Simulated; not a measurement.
# SiC/Be2C/NbB2: a contact from a semiconductor to a metal, part 2 of 5

Is SiC/Be2C/NbB2 a contact for electrons or for holes? The semiconductor is SiC zinc blende(111), undoped, with its far face capped by hydrogen, and the metal is NbB2 AlB2(0001), with Be2C fluorite(111) between them (whole trilayers). After relaxation the nearest pair at the metal is B–C at 1.86 Å, along the normal. The common net has a side of 3.097 Å, which strains the semiconductor by +0.0 %, the layer between by +1.1 % and the metal by -0.4 %, against typed lattice constants near PBE's. The first steps treat the bulk crystals alone.

PBE DFT, plane waves, PAW files (the session's first sound run).

So far. Step 2 (The strained electrode, 6 atoms, electrode SiC zinc …): Little changed from the start: no atom moved by 0.005 Å and no cell edge by 0.1 %.

## (4) Relaxing the interfaces

System of this step: SiC/Be2C/NbB2. The cell holds 24 atoms: 6 C, 3 Si, 6 Be, 6 B, 2 Nb and 1 H. Cell: a = 3.097 Å, b = 3.097 Å, c = 36.788 Å, α = 90.0°, β = 90.0°, γ = 120.0°. Vacuum lies along c.

The bonds at the contact set its dipole, and with it the barrier heights, so the interface is relaxed first in a short slab. The dipole correction removes the field between the unlike outer faces.

input.yaml

```yaml
crystal:
  lattice:
    - [3.097, 0.0, 0.0]
    - [-1.5485, 2.6820806755, 0.0]
    - [0.0, 0.0, 36.7878358795]
  atoms:
    - { symbol: C, position: [0.0, 0.0, 0.2174631861] }
    - { symbol: Si, position: [0.33333333, 0.66666667, 0.2346486708] }
    - { symbol: C, position: [0.33333333, 0.66666667, 0.286205125] }
    - { symbol: Si, position: [0.66666667, 0.33333333, 0.3033906097] }
    - { symbol: C, position: [0.66666667, 0.33333333, 0.3549470639] }
    - { symbol: Si, position: [0.0, 0.0, 0.3721325486] }
    - { symbol: Be, position: [0.33333333, 0.66666667, 0.4030931856] }
    - { symbol: C, position: [0.66666667, 0.33333333, 0.4199451717] }
    - { symbol: Be, position: [0.0, 0.0, 0.4367971578] }
    - { symbol: Be, position: [0.66666667, 0.33333333, 0.47050113] }
    - { symbol: C, position: [0.0, 0.0, 0.487353116] }
    - { symbol: Be, position: [0.33333333, 0.66666667, 0.5042051021] }
    - { symbol: Be, position: [0.0, 0.0, 0.5379090743] }
    - { symbol: C, position: [0.33333333, 0.66666667, 0.5547610604] }
    - { symbol: Be, position: [0.66666667, 0.33333333, 0.5716130465] }
    - { symbol: B, position: [0.0, 0.0, 0.6015142346] }
    - { symbol: B, position: [0.33333333, 0.66666667, 0.6015142346] }
    - { symbol: Nb, position: [0.66666667, 0.33333333, 0.6467698794] }
    - { symbol: B, position: [0.0, 0.0, 0.6920255242] }
    - { symbol: B, position: [0.33333333, 0.66666667, 0.6920255242] }
    - { symbol: Nb, position: [0.66666667, 0.33333333, 0.7372811691] }
    - { symbol: B, position: [0.0, 0.0, 0.7825368139] }
    - { symbol: B, position: [0.33333333, 0.66666667, 0.7825368139] }
    - { symbol: H, position: [0.0, 0.0, 0.187561998] }
kpoints:
  mp_grid: { grid: [8, 8, 1] }
scf:
  occupations: { method: fermi_dirac, width: 0.1 }
  max_iter: 150
hamiltonian:
  xc: pbe
efield:
  axis: 3
  dipole_correction: true
relax:
  f_tol: 0.04
  max_steps: 60
output:
  forces: true
```

The run is started by

```sh
$ dft run input.yaml --threads 4 --pin off --max-ram 16384MiB --backend cpu --events-out ev --progress --plain --runs-dir out
```

Numbers of over 12 decimals in the logs are rounded to 6 here.

Output:

```text
[...]
Crystal: 24 atoms, lattice volume = 305.575 Å³
Basis set: ecut = 420 eV, 5943 PW (Γ), exchange–correlation on 48×48×500 points (8 copies of the dense FFT grid, shifted against one another)
Bands: 71, of which v1, the nominal top of the filled ones, is band 47 counted from 1 (46 counted from 0)
Symmetry: 6 space group operations
[...]
k-points: 10 of 64 (time reversal used)
[...]
SCF iter   1: F=—  HF=-14024.681118 eV  |F-HF|=—  |Δ(HF+E_count)|=         —  Δρ=1.25e-2  dr2=3.06e1  ethr=1.77e-3  p=-0.126 e·Å  D=-7.44e-2 V/Å  ΔV_dip=2.74 eV  dr2_dipole=1.54e1  V_vac-E_F(+/−)=5.33/2.59 eV  ⟨swp⟩=11.0  Hψ=4489  notcnv=0  defer=59
efield: sawtooth ramp at fractional position 0.9350 (placed from the atoms, in the widest stretch of the axis that holds none; the zero of the levels goes with the place), width 0.1000; the density the first Hamiltonian is built on has a dipole p = -0.126 e·Å; the dipole correction subtracts the counter field D = -7.44e-2 V/Å, which shifts the + side's vacuum level by +2.74 eV against the − side's; the planar-averaged density in the ramp window peaks in size at 5.5e-5 e/Å³
[...]
SCF iter   2: F=—  HF=-14024.386569 eV  |F-HF|=—  |Δ(HF+E_count)|=   2.95e-1  Δρ=9.71e-3  dr2=3.58e0  ethr=1.77e-3  p=-0.054 e·Å  D=-3.20e-2 V/Å  ΔV_dip=1.18 eV  dr2_dipole=2.72e0  V_vac-E_F(+/−)=6.37/5.19 eV  ⟨swp⟩=3.6  Hψ=1214  notcnv=0  defer=91
[...]
SCF iter   9: F=-14024.172781 eV  HF=-14024.172815 eV  |F-HF|=3.43e-5  |Δ(HF+E_count)|=   2.38e-5  Δρ=3.22e-5  dr2=2.55e-5  ethr=4.30e-8  p=-0.138 e·Å  D=-8.18e-2 V/Å  ΔV_dip=3.01 eV  dr2_dipole=1.22e-5  V_vac-E_F(+/−)=6.33/3.32 eV  ⟨swp⟩=4.0  Hψ=2932  notcnv=0
SCF 1 converged in 9 iterations: F = -14024.172781 eV  dr2 = 2.55e-5
[...]
relax step   1: F+E_penalty+E_count = -14024.17278091 eV  Δ(F+E_penalty+E_count) = +0.000e0 eV  max|allowed force component| = 4.425e0 eV/Å  Δτ_max = 0.0000 Å  (9 SCF iters, dr2 threshold 4.00e-5 eV, accepted)
[...]
SCF iter   1: F=—  HF=-14026.831892 eV  |F-HF|=—  |Δ(HF+E_count)|=         —  Δρ=1.39e-2  dr2=1.25e0  ethr=1.35e-3  p=-0.138 e·Å  D=-8.18e-2 V/Å  ΔV_dip=3.01 eV  dr2_dipole=1.70e-1  V_vac-E_F(+/−)=6.46/3.45 eV  ⟨swp⟩=1.0  Hψ=3300  notcnv=0  defer=80
efield: sawtooth ramp at fractional position 0.9350 (handed on by an earlier solve), width 0.1000; the density the first Hamiltonian is built on has a dipole p = -0.138 e·Å; the dipole correction subtracts the counter field D = -8.18e-2 V/Å, which shifts the + side's vacuum level by +3.01 eV against the − side's; the planar-averaged density in the ramp window peaks in size at 3.9e-6 e/Å³
[...]
SCF iter   2: F=—  HF=-14026.663458 eV  |F-HF|=—  |Δ(HF+E_count)|=   1.68e-1  Δρ=7.61e-3  dr2=4.86e-1  ethr=1.34e-3  p=-0.154 e·Å  D=-9.13e-2 V/Å  ΔV_dip=3.36 eV  dr2_dipole=7.39e-2  V_vac-E_F(+/−)=6.32/2.96 eV  ⟨swp⟩=3.2  Hψ=1334  notcnv=0  defer=85
[...]
SCF iter   7: F=-14026.555359 eV  HF=-14026.555422 eV  |F-HF|=6.38e-5  |Δ(HF+E_count)|=   8.07e-5  Δρ=6.76e-5  dr2=5.37e-5  ethr=1.08e-7  p=-0.144 e·Å  D=-8.55e-2 V/Å  ΔV_dip=3.15 eV  dr2_dipole=1.71e-5  V_vac-E_F(+/−)=6.32/3.17 eV  ⟨swp⟩=4.4  Hψ=2901  notcnv=0
SCF 2 converged in 7 iterations: F = -14026.555359 eV  dr2 = 5.37e-5
relax step   2: F+E_penalty+E_count = -14026.55535864 eV  Δ(F+E_penalty+E_count) = -2.383e0 eV  max|allowed force component| = 3.476e0 eV/Å  Δτ_max = 0.1945 Å  (7 SCF iters, dr2 threshold 1.00e-4 eV, accepted)
[...]
SCF iter   8: F=-14027.856641 eV  HF=-14027.856658 eV  |F-HF|=1.77e-5  |Δ(HF+E_count)|=   2.23e-5  Δρ=2.72e-5  dr2=1.82e-5  ethr=1.08e-7  p=-0.142 e·Å  D=-8.40e-2 V/Å  ΔV_dip=3.09 eV  dr2_dipole=7.53e-7  V_vac-E_F(+/−)=6.30/3.21 eV  ⟨swp⟩=3.9  Hψ=2712  notcnv=0
SCF 3 converged in 8 iterations: F = -14027.856641 eV  dr2 = 1.82e-5
relax step   3: F+E_penalty+E_count = -14027.85664076 eV  Δ(F+E_penalty+E_count) = -1.301e0 eV  max|allowed force component| = 1.313e0 eV/Å  Δτ_max = 0.1944 Å  (8 SCF iters, dr2 threshold 1.00e-4 eV, accepted)
[...]
relax step   4: F+E_penalty+E_count = -14028.43619180 eV  Δ(F+E_penalty+E_count) = -5.796e-1 eV  max|allowed force component| = 5.271e-1 eV/Å  Δτ_max = 0.1973 Å  (7 SCF iters, dr2 threshold 1.00e-4 eV, accepted)
[...]
relax step   5: F+E_penalty+E_count = -14028.78305544 eV  Δ(F+E_penalty+E_count) = -3.469e-1 eV  max|allowed force component| = 3.379e-1 eV/Å  Δτ_max = 0.2000 Å  (9 SCF iters, dr2 threshold 3.96e-5 eV, accepted)
[...]
relax step   6: F+E_penalty+E_count = -14028.99400628 eV  Δ(F+E_penalty+E_count) = -2.110e-1 eV  max|allowed force component| = 1.926e-1 eV/Å  Δτ_max = 0.2000 Å  (9 SCF iters, dr2 threshold 1.84e-5 eV, accepted)
[...]
relax step   7: F+E_penalty+E_count = -14029.07658779 eV  Δ(F+E_penalty+E_count) = -8.258e-2 eV  max|allowed force component| = 6.869e-2 eV/Å  Δτ_max = 0.2000 Å  (9 SCF iters, dr2 threshold 1.21e-5 eV, accepted)
[...]
relax step   8: F+E_penalty+E_count = -14029.08117090 eV  Δ(F+E_penalty+E_count) = -4.583e-3 eV  max|allowed force component| = 4.172e-2 eV/Å  Δτ_max = 0.0548 Å  (10 SCF iters, accepted)
SCF iter   1: F=—  HF=-14029.081868 eV  |F-HF|=—  |Δ(HF+E_count)|=         —  Δρ=8.10e-4  dr2=3.05e-3  ethr=3.32e-5  p=-0.152 e·Å  D=-9.02e-2 V/Å  ΔV_dip=3.32 eV  dr2_dipole=2.01e-4  V_vac-E_F(+/−)=6.30/2.98 eV  ⟨swp⟩=2.2  Hψ=1427  notcnv=0  defer=119
[...]
SCF iter   8: F=-14029.081409 eV  HF=-14029.081409 eV  |F-HF|=2.00e-8  |Δ(HF+E_count)|=   1.02e-8  Δρ=1.68e-6  dr2=3.43e-8  ethr=1.08e-10  p=-0.152 e·Å  D=-9.03e-2 V/Å  ΔV_dip=3.32 eV  dr2_dipole=2.17e-9  V_vac-E_F(+/−)=6.30/2.98 eV  ⟨swp⟩=5.0  Hψ=2379  notcnv=0
[...]
SCF 9 converged in 8 iterations: F = -14029.081409 eV  dr2 = 3.43e-8
relax step   9: F+E_penalty+E_count = -14029.08140925 eV  Δ(F+E_penalty+E_count) = -2.384e-4 eV  max|allowed force component| = 1.896e-2 eV/Å  Δτ_max = 0.0079 Å  (8 SCF iters, accepted)
SCF converged after 8 iterations
Free energy (F): -14029.081409 eV
[...]
Internal energy: -14029.011626 eV  (E = F + TS)
E sigma→0 (E₀):  -14029.046518 eV
Entropy (-TS):   -0.069783 eV (-2.908 meV/atom)
Fermi energy:    6.200118 eV
Dipole field:    D = -0.090320 V/Å  (p = -0.152524 e·Å, saw-weighted, corrected)
Work function:   Φ+ = 6.3064 eV   Φ− = 2.9840 eV
Levels:          The Fermi level and band energies are counted from a zero that moves with the ramp; work functions are not
Vacuum region:   at the solve's end the planar-averaged density reaches 1.67e-5 e/Å³ inside the ramp window [0.9079, 0.0622] (bound 1e-5 e/Å³); by the running means of the window's planes the mean density over a ramp is at most 1.62e-5 e/Å³, which is held to the bound (the quickstart, § The vacuum guard, A window that rings)
[...]
--- Forces (eV/Å), atoms counted from 1 ---
  atom   1  C     -0.00000000    -0.00000000     0.00254460
  atom   2  Si     0.00000000     0.00000000    -0.00158113
  atom   3  C     -0.00000000    -0.00000000    -0.00201847
  atom   4  Si     0.00000000     0.00000000     0.00325413
  atom   5  C     -0.00000000    -0.00000000     0.00150933
  atom   6  Si     0.00000000     0.00000000     0.00310615
  atom   7  Be    -0.00000000    -0.00000000    -0.00274110
  atom   8  C      0.00000000     0.00000000    -0.00531312
  atom   9  Be     0.00000000     0.00000000     0.00112898
  atom  10  Be    -0.00000000    -0.00000000     0.00389998
  atom  11  C      0.00000000     0.00000000    -0.00285783
  atom  12  Be     0.00000000     0.00000000     0.00020041
  atom  13  Be    -0.00000000    -0.00000000    -0.00505167
  atom  14  C     -0.00000000    -0.00000000    -0.00695722
  atom  15  Be     0.00000000     0.00000000     0.01897021
  atom  16  B      0.00000000    -0.00000000     0.00903095
  atom  17  B     -0.00000000    -0.00000000    -0.01737606
  atom  18  Nb     0.00000000     0.00000000    -0.00104335
  atom  19  B     -0.00000000    -0.00000000     0.00328231
  atom  20  B      0.00000000     0.00000000     0.00451964
  atom  21  Nb     0.00000000     0.00000000    -0.00148006
  atom  22  B     -0.00000000    -0.00000000    -0.00010438
  atom  23  B      0.00000000     0.00000000     0.00081042
  atom  24  H      0.00000000     0.00000000    -0.00551608
  max |Σ_I F_I| component: 2.17e-4 eV/Å
--- Relaxed structure (9 steps of the walk, 9 accepted, 0 SCFs on fresh bases) ---
  F+E_penalty+E_count = -14029.08140925 eV   max|allowed force component| = 1.896e-2 eV/Å
  atoms:
    - { symbol: C, position: [1.0793834964505621e-17, -1.2143064900524321e-17, 0.191755] }
    - { symbol: Si, position: [0.333333, 0.666667, 0.207961] }
    - { symbol: C, position: [0.333333, 0.666667, 0.259532] }
    - { symbol: Si, position: [0.666667, 0.333333, 0.276671] }
    - { symbol: C, position: [0.666667, 0.333333, 0.328422] }
    - { symbol: Si, position: [1.0793834964505476e-17, -1.2143064900524501e-17, 0.345075] }
    - { symbol: Be, position: [0.333333, 0.666667, 0.408347] }
    - { symbol: C, position: [0.666667, 0.333333, 0.424950] }
    - { symbol: Be, position: [1.0793834964505501e-17, -1.2143064900524532e-17, 0.439386] }
    - { symbol: Be, position: [0.666667, 0.333333, 0.475186] }
    - { symbol: C, position: [1.0793834964506407e-17, -1.2143064900523164e-17, 0.493319] }
    - { symbol: Be, position: [0.333333, 0.666667, 0.508358] }
[...]
- { symbol: C, position: [0.333333, 0.666667, 0.561401] }
    - { symbol: Be, position: [0.666667, 0.333333, 0.579026] }
    - { symbol: B, position: [1.0793834964505723e-17, -1.2143064900524198e-17, 0.623587] }
    - { symbol: B, position: [0.333333, 0.666667, 0.611884] }
    - { symbol: Nb, position: [0.666667, 0.333333, 0.665398] }
    - { symbol: B, position: [1.0793834964505614e-17, -1.2143064900524324e-17, 0.710214] }
    - { symbol: B, position: [0.333333, 0.666667, 0.709670] }
    - { symbol: Nb, position: [0.666667, 0.333333, 0.754534] }
    - { symbol: B, position: [1.0793834964505601e-17, -1.2143064900524342e-17, 0.799326] }
    - { symbol: B, position: [0.333333, 0.666667, 0.799814] }
    - { symbol: H, position: [1.0793834964505621e-17, -1.2143064900524316e-17, 0.161700] }
```

The job ended after 46 s (4 threads of Arm Neoverse V2, shared host; peak memory 0.87 GiB).

Relaxation path:

```tsv
step	energy less that of the first step (eV)	largest force component (eV/Å)
1	0.0000	4.4247
2	-2.3826	3.4763
3	-3.6839	1.3125
4	-4.2634	0.5271
5	-4.6103	0.3379
6	-4.8212	0.1926
7	-4.9038	0.0687
8	-4.9084	0.0417
9	-4.9086	0.0190
```

Forces are held to the 6 operations that the run works with; a distortion that breaks them can't arise in this run.

The atoms that moved most (Å):

```tsv
atom	dx	dy	dz	length
Si6	0.000	0.000	-0.995	0.995
Si4	0.000	0.000	-0.983	0.983
Si2	0.000	0.000	-0.982	0.982
C3	0.000	0.000	-0.981	0.981
C5	0.000	0.000	-0.976	0.976
H24	0.000	0.000	-0.951	0.951
C1	0.000	0.000	-0.946	0.946
B16	0.000	0.000	0.812	0.812
```

Numbers from this step:

```
free energy  : -14029.0814 eV
Fermi energy : 6.200 eV
```

The largest force component on a free atom ends at 0.019 eV/Å. At one or more of this run's solves the program warned of density in the dipole ramp over its bound, where dipole, forces and levels can be off.

[end of part 2 of 5]

[Logs are printed without paths, hosts, clocks, repeated set-up lines and the standing remarks that a program may print on its own settings, such as how far it seeks lower states.]

[Hosts, paths, dates, database ids (printed as entryN), source tags and the programs' standing remarks are cut or masked in the printed files.]
